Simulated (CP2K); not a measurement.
**Core excitations of acrylamide**

Where do the core excitations of acrylamide lie (O K edge), and which settings decide that?

Calculated with CP2K 2026.2; linear-response TDDFT with core-valence separation, all-electron GAPW.

Report form: the programs' logs are mostly left out.

### Step 1. Starting point

Bond lengths: C1–C2 1.339 Å, C2–C3 1.480 Å, C3–N4 1.359 Å, C3–O5 1.222 Å, C1–H6 1.087 Å, C1–H7 1.084 Å, C2–H8 1.082 Å, N4–H9 1.009 Å, N4–H10 1.011 Å. Angles: C1–C2–C3 120.3°, C1–C2–H8 120.9°, C3–C2–H8 118.8°, C2–C1–H6 121.4°, C2–C1–H7 121.0°, H6–C1–H7 117.6°, C2–C3–N4 113.8°, C2–C3–O5 124.1°, N4–C3–O5 122.1°, C3–N4–H9 124.1°, C3–N4–H10 117.1°, H9–N4–H10 118.7°.

### Step 2. Relaxing the start structure

The start structure is a rough guess, built from the bonding pattern.

File run.inp:

```
&GLOBAL
  PROJECT mol
  RUN_TYPE GEO_OPT
  PRINT_LEVEL LOW
  PREFERRED_DIAG_LIBRARY SCALAPACK
&END GLOBAL
&MOTION
  &GEO_OPT
    OPTIMIZER BFGS
    MAX_ITER 60
    MAX_FORCE 6.0E-4
    MAX_DR 6.0E-3
    RMS_DR 3.0E-3
  &END GEO_OPT
&END MOTION
&FORCE_EVAL
  &DFT
    BASIS_SET_FILE_NAME BASIS_MOLOPT_UZH
    POTENTIAL_FILE_NAME POTENTIAL_UZH
    CHARGE 0
    &MGRID
      CUTOFF 320
      REL_CUTOFF 40
    &END MGRID
    &SCF
      EPS_SCF 1.0E-6
      MAX_SCF 60
    &END SCF
    &XC
      &XC_FUNCTIONAL PBE
      &END XC_FUNCTIONAL
    &END XC
  &END DFT
  &SUBSYS
    &CELL
      ABC 13 13 13
      PERIODIC XYZ
    &END CELL
    &TOPOLOGY
      &CENTER_COORDINATES
      &END CENTER_COORDINATES
    &END TOPOLOGY
    &COORD
      C    -1.763100   -0.205200    0.369300
      C    -0.555400   -0.405300   -0.172800
      C     0.586700    0.456800    0.206800
      N     1.747800    0.137000   -0.422500
      O     0.515000    1.375800    1.009000
      H    -1.934500    0.586700    1.094200
      H    -2.606900   -0.830200    0.098900
      H    -0.393700   -1.195800   -0.893600
      H     1.842300   -0.614100   -1.089100
      H     2.561800    0.694500   -0.200200
    &END COORD
    &KIND C
      BASIS_SET TZV2P-MOLOPT-PBE-GTH-q4
      POTENTIAL GTH-PBE-q4
    &END KIND
    &KIND N
      BASIS_SET TZV2P-MOLOPT-PBE-GTH-q5
      POTENTIAL GTH-PBE-q5
    &END KIND
    &KIND O
      BASIS_SET TZV2P-MOLOPT-PBE-GTH-q6
      POTENTIAL GTH-PBE-q6
    &END KIND
    &KIND H
      BASIS_SET TZV2P-MOLOPT-PBE-GTH-q1
      POTENTIAL GTH-PBE-q1
    &END KIND
  &END SUBSYS
&END FORCE_EVAL
```

Command:

```bash
$ OMP_NUM_THREADS=2 cp2k.psmp -i run.inp -o run.out
```

It took 4.4 min on 2 threads of Arm Neoverse V2, shared host; peak memory 1.2 GiB.

The optimisation converged. Bond lengths (Å): C1–C2 1.337, C2–C3 1.496, C3–N4 1.376, C3–O5 1.236, C–H 1.089 to 1.093, N–H 1.012 to 1.014.

### Step 3. O K edge, PBEh(45%), aug-cc-pVDZ

One atom of each bonding pattern is excited: O5 (bonded to C).

File run.inp:

```
&GLOBAL
  PROJECT mol
  RUN_TYPE ENERGY
  PRINT_LEVEL LOW
  PREFERRED_DIAG_LIBRARY SCALAPACK
&END GLOBAL
&FORCE_EVAL
  &DFT
    BASIS_SET_FILE_NAME EMSL_BASIS_SETS
    POTENTIAL_FILE_NAME POTENTIAL
    AUTO_BASIS RI_XAS MEDIUM
    CHARGE 0
    &MGRID
      CUTOFF 300
      REL_CUTOFF 50
      NGRIDS 5
    &END MGRID
    &QS
      METHOD GAPW
    &END QS
    &POISSON
      PERIODIC NONE
      PSOLVER WAVELET
    &END POISSON
    &SCF
      SCF_GUESS ATOMIC
      EPS_SCF 1.0E-07
      MAX_SCF 60
    &END SCF
    &XC
      &XC_FUNCTIONAL
        &HYB_GGA_XC_PBEH
          _BETA 0.45
        &END HYB_GGA_XC_PBEH
      &END XC_FUNCTIONAL
      &HF
        FRACTION 0.45
        &MEMORY
          MAX_MEMORY 3600
        &END MEMORY
      &END HF
    &END XC
    &XAS_TDP
      &DONOR_STATES
        DEFINE_EXCITED BY_INDEX
        ATOM_LIST 5
        STATE_TYPES 1s
        N_SEARCH 5
        LOCALIZE
      &END DONOR_STATES
      TAMM_DANCOFF T
      N_EXCITED 30
      GRID O 150 200
      &KERNEL
        RI_REGION 3
        &XC_FUNCTIONAL
          &HYB_GGA_XC_PBEH
            _BETA 0.45
          &END HYB_GGA_XC_PBEH
        &END XC_FUNCTIONAL
        &EXACT_EXCHANGE
          FRACTION 0.45
        &END EXACT_EXCHANGE
      &END KERNEL
    &END XAS_TDP
    &LOCALIZE
    &END LOCALIZE
  &END DFT
  &SUBSYS
    &CELL
      ABC 14 14 14
      PERIODIC NONE
    &END CELL
    &TOPOLOGY
      &CENTER_COORDINATES
      &END CENTER_COORDINATES
    &END TOPOLOGY
    &COORD
      C    -1.774975   -0.219609    0.375075
      C    -0.567916   -0.407812   -0.167141
      C     0.588799    0.462787    0.208917
      N     1.769234    0.138795   -0.419055
      O     0.509843    1.394337    1.017454
      H    -1.920454    0.579671    1.102974
      H    -2.625964   -0.845085    0.108602
      H    -0.400572   -1.202734   -0.898703
      H     1.832524   -0.601481   -1.106126
      H     2.589481    0.701132   -0.221996
    &END COORD
    &KIND C
      BASIS_SET aug-cc-pVDZ
      POTENTIAL ALL
    &END KIND
    &KIND N
      BASIS_SET aug-cc-pVDZ
      POTENTIAL ALL
    &END KIND
    &KIND O
      BASIS_SET aug-cc-pVDZ
      POTENTIAL ALL
    &END KIND
    &KIND H
      BASIS_SET aug-cc-pVDZ
      POTENTIAL ALL
    &END KIND
  &END SUBSYS
&END FORCE_EVAL
```

Elapsed: 59 s, on 2 threads; peak memory 1.9 GiB; 98 s of CPU time.

160 basis functions. The leading line of an atom is its first one with 35 % of the strongest within 2.5 eV of its lowest line over the strength cut. The first lines with a strength over 0.0015, states within 0.01 eV together:

```
            atom  energy (eV)  states  strength, one atom
O5 (bonded to C)       526.97       1              0.0304
                       531.14       1              0.0019
                       531.18       1              0.0069
                       531.23       1              0.0015
                       532.85       1              0.0028
                       533.15       1              0.0029
                       533.39       1              0.0018
```

On this uncorrected scale the thresholds (GW2X ionisation energy less its shift, from the run below) lie at O5 532.1 eV; lines above them are discretised continuum.

Broadened with Gaussians of full width 0.5 eV, alike atoms added (oscillator strength per eV; rows of zeros left out):

```csv
E (eV),sum
526.50,0.005
526.75,0.033
527.00,0.056
527.25,0.024
527.50,0.003
530.25,0.001
530.50,0.002
530.75,0.003
531.00,0.014
531.25,0.018
531.50,0.006
531.75,0.001
532.00,0.002
532.25,0.002
532.50,0.003
532.75,0.007
533.00,0.010
533.25,0.009
533.50,0.005
533.75,0.003
534.00,0.004
534.25,0.004
534.50,0.013
534.75,0.021
535.00,0.012
535.25,0.007
535.50,0.008
535.75,0.011
536.00,0.014
536.25,0.034
536.50,0.033
536.75,0.013
537.00,0.004
537.25,0.004
537.50,0.006
```

### Step 4. GW2X correction, O K edge

Changed: GW2X switched on. The orbitals of the earlier run with this functional and basis are copied in, so most of the SCF is skipped.

run.inp, as its differences from that of step 3:

```diff
@@ -25,3 +25,3 @@
     &SCF
-      SCF_GUESS ATOMIC
+      SCF_GUESS RESTART
       EPS_SCF 1.0E-07
@@ -64,2 +64,4 @@
       &END KERNEL
+      &GW2X
+      &END GW2X
     &END XAS_TDP
```

It took 17 s on 2 threads; peak memory 1.8 GiB; 28 s of CPU time.

The closing ENERGY line (-245.845 Ha) differs from the SCF total energy (-247.062 Ha); it is printed after the GW2X step and isn't used here.

Against PBEh(45%) in aug-cc-pVDZ, the leading line moves by +4.65 eV, to 531.62 eV.

```
atom  GW2X shift (eV)  core ionisation energy (eV)  leading line (eV)  term value (eV)
  O5             4.65                       536.72             531.62             5.10
```

### Step 5. Another functional, O K edge

Changed: functional from PBEh(45%) to PBE0.

run.inp, as its differences from that of step 3:

```diff
@@ -32,3 +32,2 @@
         &HYB_GGA_XC_PBEH
-          _BETA 0.45
         &END HYB_GGA_XC_PBEH
@@ -36,3 +35,3 @@
       &HF
-        FRACTION 0.45
+        FRACTION 0.25
         &MEMORY
@@ -57,3 +56,2 @@
           &HYB_GGA_XC_PBEH
-            _BETA 0.45
           &END HYB_GGA_XC_PBEH
@@ -61,3 +59,3 @@
         &EXACT_EXCHANGE
-          FRACTION 0.45
+          FRACTION 0.25
         &END EXACT_EXCHANGE
```

The job ended after 60 s (2 threads; peak memory 1.9 GiB; 98 s of CPU time).

Against PBEh(45%) in aug-cc-pVDZ, the leading line moves by -8.24 eV, to 518.73 eV; the strength of O5's goes from 0.0304 to 0.0202. The next line of O5 over the strength cut lies 3.22 eV higher, against 4.17.

### Step 6. Another basis, O K edge

Changed: basis from aug-cc-pVDZ to pc-2.

run.inp, as its differences from that of step 3:

```diff
@@ -90,3 +90,3 @@
     &KIND C
-      BASIS_SET aug-cc-pVDZ
+      BASIS_SET pc-2
       POTENTIAL ALL
@@ -94,3 +94,3 @@
     &KIND N
-      BASIS_SET aug-cc-pVDZ
+      BASIS_SET pc-2
       POTENTIAL ALL
@@ -98,3 +98,3 @@
     &KIND O
-      BASIS_SET aug-cc-pVDZ
+      BASIS_SET pc-2
       POTENTIAL ALL
@@ -102,3 +102,3 @@
     &KIND H
-      BASIS_SET aug-cc-pVDZ
+      BASIS_SET pc-2
       POTENTIAL ALL
```

Wall time 74 s (2 threads); peak memory 2.5 GiB; 2.1 min of CPU time.

Against PBEh(45%) in aug-cc-pVDZ, the leading line moves by -0.61 eV, to 526.36 eV; the strength of O5's goes from 0.0304 to 0.0320. The next line of O5 over the strength cut lies 4.05 eV higher, against 4.17.

| atom | energy (eV) | states | strength, one atom |
| --- | --- | --- | --- |
| O5 (bonded to C) | 526.36 | 1 | 0.0320 |
|  | 530.41 | 1 | 0.0018 |
|  | 530.71 | 1 | 0.0078 |
|  | 531.22 | 1 | 0.0045 |

### Step 7. Full TDDFT, O K edge

Changed: the Tamm–Dancoff approximation dropped. The orbitals of the earlier run with this functional and basis are copied in, so most of the SCF is skipped.

run.inp, as its differences from that of step 3:

```diff
@@ -25,3 +25,3 @@
     &SCF
-      SCF_GUESS ATOMIC
+      SCF_GUESS RESTART
       EPS_SCF 1.0E-07
@@ -50,3 +50,3 @@
       &END DONOR_STATES
-      TAMM_DANCOFF T
+      TAMM_DANCOFF F
       N_EXCITED 30
```

The job ended after 16 s (2 threads; peak memory 1.8 GiB).

Against PBEh(45%) in aug-cc-pVDZ, the leading lines stay where they were.

### Step 8. The O K edge level by level

| level | exact exchange (%) | O5 (eV) |
| --- | --- | --- |
| PBE0 | 25 | 518.73 |
| PBEh(45%) | 45 | 526.97 |
| PBEh(45%) + GW2X | 45 | 531.62 |

Leading lines.

### Step 9. What came out

| Property | Result |
| --- | --- |
| O 1s ionisation energy, PBEh(45%) + GW2X | O5 536.72 eV |
| O K edge, leading lines, PBEh(45%) + GW2X | O5 531.62 eV |

**Reading.** At the O K edge the leading line of O5 moves from 518.7 eV (PBE0) to 527.0 eV (PBEh(45%)); with GW2X it lies at 531.6 eV (PBEh(45%)). Lines are vertical, at one geometry, with no vibrational structure. GW2X ionisation energies and lines can be off by 1 to 2 eV either way, and a good line position may hide errors that cancel. These values hold no scalar relativity, about 0.4 eV for O 1s. Rydberg lines, and the discretised continuum above threshold, depend on the basis and the box.

[Logs are printed without paths, hosts, clocks, repeated set-up lines and the standing remarks that a program may print on its own settings, such as how far it seeks lower states.]

[Hosts, paths, dates, database ids (printed as entryN), source tags and the programs' standing remarks are cut or masked in the printed files.]
